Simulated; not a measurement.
**InSe (GaSe-type monolayer): band edges against the vacuum level**

Aim: where the band edges of InSe (GaSe-type monolayer) lie below the vacuum, level by level.

Program: an electronic-structure code. Level of theory: density functionals and G0W0, plane waves, PAW, Coulomb interaction cut off across the vacuum. Results are calculated unless marked as measured.

**1. Set-up**

The cell holds 4 atoms: 2 In and 2 Se. Its edges and angles: a = 4.085 Å, b = 4.085 Å, c = 33.900 Å, α = 90.0°, β = 90.0°, γ = 120.0°. Vacuum lies along c.

The structure was relaxed with PBE. The runs that relaxed it are not among those shown. The Coulomb interaction is cut off across the vacuum.

**2. PBE, 6×6×1 mesh**

Levels along a band path, at the cheap level, show where the edges lie and whether the meshes to come will hold them.

This step: DFT, PBE, plane waves, PAW; PAW set soft_1.

input.yaml reads:

```yaml
crystal:
  lattice:
    - [4.0850824946, 0.0, 0.0]
    - [-2.0425412473, 3.5377852169, 0.0]
    - [0.0, 0.0, 33.9]
  atoms:
    - { symbol: In, position: [0.3333333333, 0.6666666667, 0.5416640231] }
    - { symbol: In, position: [0.3333333333, 0.6666666667, 0.4583359769] }
    - { symbol: Se, position: [0.6666666667, 0.3333333333, 0.5792476099] }
    - { symbol: Se, position: [0.6666666667, 0.3333333333, 0.4207523901] }
  periodic: [true, true, false]
kpoints:
  mp_grid: { grid: [6, 6, 1] }
  band_path:
    path:
      - [0, 0, 0]
      - [0.5, 0, 0]
      - [0.3333333333333, 0.3333333333333, 0]
      - [0, 0, 0]
    npoints: 10
hamiltonian:
  xc: pbe
  pseudopotentials: { kind: paw, paw: { folder: soft_1 } }
scf:
  occupations: { method: fermi_dirac, width: 0.02 }
  n_extra_bands: 5
output:
  eigenvalues: true
  forces: true
  stress: true
  write_density: true
  write_potential: true
  elf: true
  volumetric_format: npy
```

Started as:

```console
dft run input.yaml --threads 2 --pin off --max-ram 73728MiB --backend cuda --events-out ev --progress --plain --runs-dir out --devices 1 --max-vram 13GiB
```

Numbers of over 12 decimals in the logs are rounded to 6 here.

Log:

```text
scf.n_extra_bands = 5 over 29 filled bands (N_el = 58.0): the run solves 34 bands
GPUs: using 1 of 1 available (devices: 1).
Engine: dft, x86_64-unknown-linux-gnu
Pseudopotentials: kind: paw
Pseudopotential: In, paw, valence charge 13, recommended cutoff 420 eV (normal), soft_1/In.paw
Pseudopotential: Se, paw, valence charge 16, recommended cutoff 420 eV (normal), soft_1/Se.paw
Functional definition: PBE
  parameter kappa = 0.804
  parameter beta = 0.066725
  exchange = pbe_x(kappa = kappa, mu = beta*pi^2/3)
  correlation = pbe_c(beta = beta)
device memory: the entry about to start is reckoned to put 4.2 GiB on a device that reports 67.5 GiB free (of which the cap on the GPU budget leaves the run 13.0 GiB)
GPU FFT provider: cuFFT
GPU libraries: cuBLAS 13.8.2, cuFFT 12.4.0, cuSOLVER 12.3.4
Crystal: 4 atoms, lattice volume = 489.928 Å³
Basis set: ecut = 420 eV, 9533 PW (Γ), exchange–correlation on 60×60×480 points (8 copies of the dense FFT grid, shifted against one another)
Bands: 34, of which v1, the nominal top of the filled ones, is band 29 counted from 1 (28 counted from 0)
Symmetry: 12 space group operations
Space group: P-6m2 (ITA 187), of the structure as read, at distance tolerance 7.9e-5 Å
k-points: 7 of 36 (time reversal used)
Non-local potential: In, projectors of the file, l = 0: 2, l = 1: 2, l = 2: 2, l = 3: 1
Non-local potential: Se, projectors of the file, l = 0: 2, l = 1: 2, l = 2: 3, l = 3: 1
PAW form: soft (Blöchl's): semilocal exchange-correlation on the pseudo side does not see the compensation charge
PAW one-centre angular grid: In, 590 points (default); XC on 64 Gauss nodes
PAW one-centre angular grid: Se, 590 points (default); XC on 64 Gauss nodes
Initial density: superposition of atomic densities (neutral atoms: chi_scale 0, normalization atom)
Initial wavefunctions: pseudopotential atomic-orbital guess
GPU buffer pool allocated for 216000 grid points (all kernels)
GPU transforms: local potential and band sums: pruned to the plane-wave sphere, on 27×27×225
Functional: x = pbe(κ = 0.804, μ = 0.219515), c = pbe(β = 0.066725)
SCF iter   1: F=—  HF=-22136.565530 eV  |F-HF|=—  |Δ(HF+E_count)|=         —  Δρ=1.44e-2  dr2=2.02e0  ethr=3.10e-3  ⟨swp⟩=13.9  Hψ=1363  notcnv=0
preconditioner: auto → Resta (q_TF=auto, 1.912 Å⁻¹)  ε∞=1.6  [insulator: Δε(μ)=1.507 eV  Ē_g=13.069 eV  σ=0.020 eV  W_gap=1.00  n_scr=62 (ndim 8)  ℏωp=10.3 eV  f_vac=0.731  D(μ)=0.00/eV (n_scr^D=0)  ε∞_Penn≈1.6  vacuum switching on, ρ_ref=1.2e-2 e/Å³]
SCF iter   2: F=—  HF=-22136.184474 eV  |F-HF|=—  |Δ(HF+E_count)|=   3.81e-1  Δρ=7.47e-3  dr2=6.82e-1  ethr=3.10e-3  ⟨swp⟩=4.3  Hψ=481  notcnv=0  defer=7
SCF iter   3: F=—  HF=-22136.099729 eV  |F-HF|=—  |Δ(HF+E_count)|=   8.47e-2  Δρ=4.34e-3  dr2=1.33e-1  ethr=1.18e-3  ⟨swp⟩=3.9  Hψ=425  notcnv=0  defer=7
SCF iter   4: F=—  HF=-22136.092038 eV  |F-HF|=—  |Δ(HF+E_count)|=   7.69e-3  Δρ=1.88e-3  dr2=2.16e-2  ethr=2.30e-4  ⟨swp⟩=3.0  Hψ=367  notcnv=0  defer=7
SCF iter   5: F=—  HF=-22136.090783 eV  |F-HF|=—  |Δ(HF+E_count)|=   1.26e-3  Δρ=4.10e-4  dr2=8.21e-4  ethr=3.72e-5  ⟨swp⟩=3.0  Hψ=389  notcnv=0  defer=7
SCF iter   6: F=—  HF=-22136.091007 eV  |F-HF|=—  |Δ(HF+E_count)|=   2.25e-4  Δρ=9.55e-5  dr2=4.55e-5  ethr=1.42e-6  ⟨swp⟩=3.6  Hψ=549  notcnv=0  defer=7
SCF iter   7: F=—  HF=-22136.091203 eV  |F-HF|=—  |Δ(HF+E_count)|=   1.96e-4  Δρ=3.00e-5  dr2=3.23e-6  ethr=7.85e-8  ⟨swp⟩=3.3  Hψ=410  notcnv=0  defer=7
SCF iter   8: F=—  HF=-22136.091208 eV  |F-HF|=—  |Δ(HF+E_count)|=   4.91e-6  Δρ=6.59e-6  dr2=2.05e-7  ethr=5.58e-9  ⟨swp⟩=2.7  Hψ=473  notcnv=0  defer=7
SCF iter   9: F=-22136.091208 eV  HF=-22136.091208 eV  |F-HF|=2.46e-8  |Δ(HF+E_count)|=   3.88e-7  Δρ=2.64e-6  dr2=2.77e-8  ethr=1.72e-10  ⟨swp⟩=22.0  Hψ=2788  notcnv=0
SCF 1 converged in 9 iterations: F = -22136.091208 eV  dr2 = 2.77e-8
[...]
device memory: the entry about to start is reckoned to put 2.8 GiB on a device that reports 70.1 GiB free (of which the cap on the GPU budget leaves the run 13.0 GiB)
NSCF: frozen V_eff on 31 k-points
SCF converged after 9 iterations
Free energy (F): -22136.091208 eV
Harris-Foulkes:  -22136.091208 eV  (|F-HF|=2.46e-8)
Internal energy: -22136.091208 eV  (E = F + TS)
E sigma→0 (E₀):  -22136.091208 eV
Fermi energy:    -5.218404 eV
--- Per-component energies (eV) ---
  E_band       = -1634.409504
  E_kinetic    = 655.848094
  E_local      = -132205.055266  (includes V_loc(G=0)·N_el)
  E_nonlocal   = -54.303736
  E_hartree    = 65629.027595
  E_xc         = -454.583828
  E_vxc        = -357.409363  (∫ρ·V_xc dr)
  E_paw        = -12679.304487  (= ΣΔE_a)
  E_vpaw       = -931.560476  (= ΣTr[D̂ρ^β])
  E_aug_tail   = -0.000463  (compensation charges beyond the density's cutoff)
  E_ewald      = 56972.280883
  E_smearing   = -0.000000  (= −TS)
  E_closure    = 0.000000  (closes the sum)
  Σ components = -22136.091208   (vs F -22136.091208, Δ=0.00e0)
--- Forces (eV/Å), atoms counted from 1 ---
  atom   1  In     0.00000000     0.00000000    -0.00014144
  atom   2  In     0.00000000     0.00000000     0.00014144
  atom   3  Se     0.00000000     0.00000000     0.00007755
  atom   4  Se     0.00000000     0.00000000    -0.00007755
  max |Σ_I F_I| component: 1.85e-17 eV/Å
--- 2D stress c σ (N/m, compression-positive) ---
        0.005791       0.000000       0.000000
        0.000000       0.005791       0.000000
        0.000000       0.000000       0.000000
  P = ½ c Tr σ = 0.0058 N/m
--- Band table (eV; the first three rows and the last of 7) ---
  k-point 0: bands = [... 25 lower, -6.5272, -6.4547, -6.4547, -6.0022, -4.5362, -3.3182, -1.0597, -1.0597, ... 1 higher]
  k-point 1: bands = [... 25 lower, -7.3895, -6.8174, -6.7127, -5.9365, -3.6258, -2.6144, -1.7300, -0.8431, ... 1 higher]
  k-point 2: bands = [... 25 lower, -7.6216, -7.3053, -7.1534, -6.2952, -3.4872, -3.4838, -1.4713, -1.2384, ... 1 higher]
  k-point 6: bands = [... 25 lower, -8.6750, -7.6549, -7.2108, -7.0087, -3.3396, -2.9848, -1.9243, -0.8828, ... 1 higher]
```

It took 14 s on 1 × NVIDIA H100 80GB HBM3 (shared by 6 runs) with 2 threads of AMD EPYC 7R13 (Zen 3), shared host; peak memory 1.2 GiB; 4.5 s of CPU time.

The column dr2 measures how far the density is from self-consistency, as an energy; F and HF (Harris–Foulkes) agree once it is small.

This step gave:

```yaml
filled_bands: 29
gap: 1.397 eV
valence_top_at: k = (0.150, 0.000, 0.000)
conduction_bottom_at: Γ
least_direct_gap: 1.466 eV
cell_height: 33.9 Å
thickness_between_outer_atoms: 5.373 Å
ionisation_potential_top_face: 5.933 eV
electron_affinity_top_face: 4.536 eV
```

The gap is indirect, with the least direct gap 0.07 eV higher.

The planar mean of the electrostatic potential energy by height above the sheet's middle:

height above the sheet's middle (Å), planar mean of the electrostatic potential energy (eV) and a bar from the least value:
```
     -6.5        0.0 ##############################
     -6.0        0.0 ##############################
     -5.5        0.0 ##############################
     -5.0        0.0 ##############################
     -4.5       -0.2 ##############################
     -4.0       -0.8 ############################
     -3.5       -3.4 #####################
     -3.0       -6.1 ###############
     -2.5       -7.7 ###########
     -2.0      -11.7 #
     -1.5      -11.9 
     -1.0      -10.0 #####
     -0.5       -4.8 ##################
      0.0       -2.8 #######################
      0.5       -4.8 ##################
      1.0      -10.0 #####
      1.5      -11.9 
      2.0      -11.7 #
      2.5       -7.7 ###########
      3.0       -6.1 ###############
      3.5       -3.4 #####################
      4.0       -0.8 ############################
      4.5       -0.2 ##############################
      5.0        0.0 ##############################
      5.5        0.0 ##############################
      6.0        0.0 ##############################
      6.5        0.0 ##############################
```

**3. r2SCAN, 6×6×1 mesh**

r2SCAN sits between gradient functionals and hybrids in what it does to gaps, at little more than semilocal cost.

This step: DFT, r2SCAN, plane waves, PAW; PAW set soft_1.

input.yaml, the sections that differ from step 2:

```yaml
kpoints:
  mp_grid: { grid: [6, 6, 1] }
  band_path:
    path:
      - [0.0, 0.0, 0.0]
      - [0.5, 0.0, 0.0]
      - [0.3333333333, 0.3333333333, 0.0]
      - [0.15, 0.0, 0.0]
    npoints: 1
hamiltonian:
  xc: r2scan
  pseudopotentials: { kind: paw, paw: { folder: soft_1 } }
scf:
  occupations: { method: fixed }
  n_extra_bands: 5
# crystal, output: as in step 2
```

Log:

```text
[...]
GPUs: using 1 of 1 available (devices: 1).
[...]
GPU FFT provider: cuFFT
GPU libraries: cuBLAS 13.8.2, cuFFT 12.4.0, cuSOLVER 12.3.4
Crystal: 4 atoms, lattice volume = 489.928 Å³
Basis set: ecut = 500 eV, 12525 PW (Γ), exchange–correlation on 120×120×1000 points (64 copies of the dense FFT grid, shifted against one another)
Bands: 34, of which v1, the nominal top of the filled ones, is band 29 counted from 1 (28 counted from 0)
Symmetry: 12 space group operations
[...]
k-points: 7 of 36 (time reversal used)
[...]
GPU buffer pool allocated for 225000 grid points (all kernels)
[...]
SCF iter   1: F=—  HF=-22182.984655 eV  |F-HF|=—  |Δ(HF+E_count)|=         —  Δρ=1.54e-2  dr2=2.34e0  dr2_τ=2.74e-2  ethr=3.10e-3  ⟨swp⟩=6.7  Hψ=961  notcnv=0  defer=21
[...]
atom   1  In    -0.00000000     0.00000000     0.11026254
  atom   2  In    -0.00000000     0.00000000    -0.11026254
  atom   3  Se     0.00000000    -0.00000000    -0.24900954
  atom   4  Se     0.00000000     0.00000000     0.24900954
  max |Σ_I F_I| component: 2.78e-17 eV/Å
--- 2D stress c σ (N/m, compression-positive) ---
       -1.429374       0.000000       0.000000
        0.000000      -1.429374       0.000000
        0.000000       0.000000       0.000000
  P = ½ c Tr σ = -1.4294 N/m
--- Band table (eV; the first three rows and the last of 7) ---
  k-point 0: bands = [... 25 lower, -6.8759, -6.8012, -6.8012, -6.2846, -4.4311, -3.1302, -1.0018, -1.0018, ... 1 higher]
  k-point 1: bands = [... 25 lower, -7.7417, -7.1716, -7.0640, -6.2371, -3.5488, -2.5101, -1.6095 (-1.6095°), -0.7900, ... 1 higher]
  k-point 2: bands = [... 25 lower, -7.9779, -7.6718, -7.5157, -6.6144, -3.4870, -3.4156, -1.3396, -1.1144, ... 1 higher]
  k-point 6: bands = [... 25 lower, -9.0613, -8.0178, -7.5711, -7.3554, -3.4203, -2.9171, -1.8888, -0.7678, ... 1 higher]
  ° read free of the cell's end (the report's vacuum.weakly_bound_levels)
[key lines of the parts left out:]
SCF converged after 9 iterations
Free energy (F): -22182.679553 eV
Fermi energy:    -6.237128 eV
```

Elapsed: 9.8 s, on 1 × NVIDIA H100 80GB HBM3 (shared by 6 runs) with 2 threads; peak memory 1.6 GiB.

Numbers from this step:

| Quantity | Value |
| --- | --- |
| gap | 1.801 eV |
| valence top at | k = (0.150, 0.000, 0.000) |
| conduction bottom at | Γ |
| least direct gap | 1.854 eV |
| cell height | 33.9 Å |
| thickness between outer atoms | 5.373 Å |
| ionisation potential (top face) | 6.232 eV |
| electron affinity (top face) | 4.431 eV |

The gap stands +0.40 eV against PBE.

**4. HSE06, 6×6×1 mesh**

The screened hybrid is the usual rung above semilocal functionals: a quarter of exact exchange, cut off beyond a few ångström.

This step: DFT, HSE06, plane waves, PAW; PAW set soft_1.

Edit input.yaml of step 3 so:

```diff
@@ -21,3 +21,3 @@
 hamiltonian:
-  xc: r2scan
+  xc: hse06
   pseudopotentials: { kind: paw, paw: { folder: soft_1 } }
@@ -26,9 +26,4 @@
   n_extra_bands: 5
+  convergence: { dr2_threshold: 1.0e-10 }
 output:
   eigenvalues: true
-  forces: true
-  stress: true
-  write_density: true
-  write_potential: true
-  elf: true
-  volumetric_format: npy
```

Log:

```text
[...]
GPUs: using 1 of 1 available (devices: 1).
[...]
davidson cushion auto → on  (no smearing: the cushion is to keep the highest requested band from converging to the state above it; pin scf.eigensolver.cushion to override)
[...]
GPU FFT provider: cuFFT
GPU libraries: cuBLAS 13.8.2, cuFFT 12.4.0, cuSOLVER 12.3.4
Crystal: 4 atoms, lattice volume = 489.928 Å³
Basis set: ecut = 420 eV, 9533 PW (Γ)
[...]
k-point 0: bands = [... 25 lower, -7.1588, -7.0802, -7.0802, -6.5258, -4.3280, -3.0680, -0.7245, -0.7245, ... 1 higher]
  k-point 1: bands = [... 25 lower, -8.0942, -7.4727, -7.3617, -6.4787, -3.3717, -2.3646, -1.4316, -0.4943, ... 1 higher]
  k-point 2: bands = [... 25 lower, -8.3707, -8.0050, -7.8457, -6.8651, -3.3638, -3.2063, -1.2089, -0.9493, ... 1 higher]
  k-point 6: bands = [... 25 lower, -9.5015, -8.4216, -7.9463, -7.6129, -3.2808, -2.6541, -1.7163, -0.5866, ... 1 higher]
  the weakly bound empty levels are not read free of the cell's end (exact_exchange)
[key lines of the parts left out:]
Free energy (F): -22147.082627 eV
Fermi energy:    -6.478702 eV
```

It took 26 s on 1 × NVIDIA H100 80GB HBM3 (shared by 6 runs) with 2 threads; peak memory 1.7 GiB.

Numbers from this step:

- gap: 2.145 eV
- valence top at: k = (0.150, 0.000, 0.000)
- conduction bottom at: Γ
- least direct gap: 2.198 eV
- ionisation potential (top face): 6.473 eV
- electron affinity (top face): 4.328 eV

The gap stands +0.75 eV against PBE.

**5. PBE0, 6×6×1 mesh**

PBE0 differs from HSE06 by long-range exchange, so the pair shows what that tail is worth.

This step: DFT, PBE0, plane waves, PAW; PAW set soft_1.

Edit input.yaml of step 4 so:

```diff
@@ -21,3 +21,3 @@
 hamiltonian:
-  xc: hse06
+  xc: pbe0
   pseudopotentials: { kind: paw, paw: { folder: soft_1 } }
@@ -26,4 +26,7 @@
   n_extra_bands: 5
-  convergence: { dr2_threshold: 1.0e-10 }
 output:
   eigenvalues: true
+  write_density: true
+  write_potential: true
+  elf: true
+  volumetric_format: npy
```

Log:

```text
[...]
GPUs: using 1 of 1 available (devices: 1).
[...]
GPU FFT provider: cuFFT
GPU libraries: cuBLAS 13.8.2, cuFFT 12.4.0, cuSOLVER 12.3.4
Crystal: 4 atoms, lattice volume = 489.928 Å³
Basis set: ecut = 420 eV, 9533 PW (Γ)
Bands: 34, of which v1, the nominal top of the filled ones, is band 29 counted from 1 (28 counted from 0)
Symmetry: 12 space group operations
[...]
k-points: 7 of 36 (time reversal used)
[...]
k-point 0: bands = [... 25 lower, -7.5098, -7.4262, -7.4262, -6.8798, -4.0334, -2.7509, -0.3627, -0.3627, ... 1 higher]
  k-point 1: bands = [... 25 lower, -8.4683, -7.8296, -7.7140, -6.8292, -3.0471, -2.0307, -1.0813, -0.1293, ... 1 higher]
  k-point 2: bands = [... 25 lower, -8.7556, -8.3719, -8.2078, -7.2192, -3.0422, -2.8683, -0.8592, -0.5948, ... 1 higher]
  k-point 6: bands = [... 25 lower, -9.9026, -8.8125, -8.3194, -7.9756, -2.9587, -2.2999, -1.3666, -0.2258, ... 1 higher]
  the weakly bound empty levels are not read free of the cell's end (exact_exchange)
[key lines of the parts left out:]
Free energy (F): -22145.543054 eV
Fermi energy:    -6.829197 eV
```

The job ended after 30 s (1 × NVIDIA H100 80GB HBM3 (shared by 6 runs) with 2 threads; peak memory 1.8 GiB).

This step gave:

| Quantity | Value |
| --- | --- |
| gap | 2.791 eV |
| valence top at | k = (0.150, 0.000, 0.000) |
| conduction bottom at | Γ |
| least direct gap | 2.846 eV |
| ionisation potential (top face) | 6.824 eV |
| electron affinity (top face) | 4.033 eV |

The gap stands +1.39 eV against PBE.

(Part 1 of 2 ends here.)

[Paths, hosts, dates, memory and timing lines, banners, echoed tables and standing remarks are left out of the program output.]

[Logs are printed without paths, hosts, clocks, repeated set-up lines and the standing remarks that a program may print on its own settings, such as how far it seeks lower states.]

[Runs of the session that timed out or met a known fault of the program may be left out.]

[Cells called generated may have been cut or substituted from an entry of the Crystallography Open Database or the Materials Project.]

[Hosts, paths, dates, database ids (printed as entryN), source tags and the programs' standing remarks are cut or masked in the printed files.]
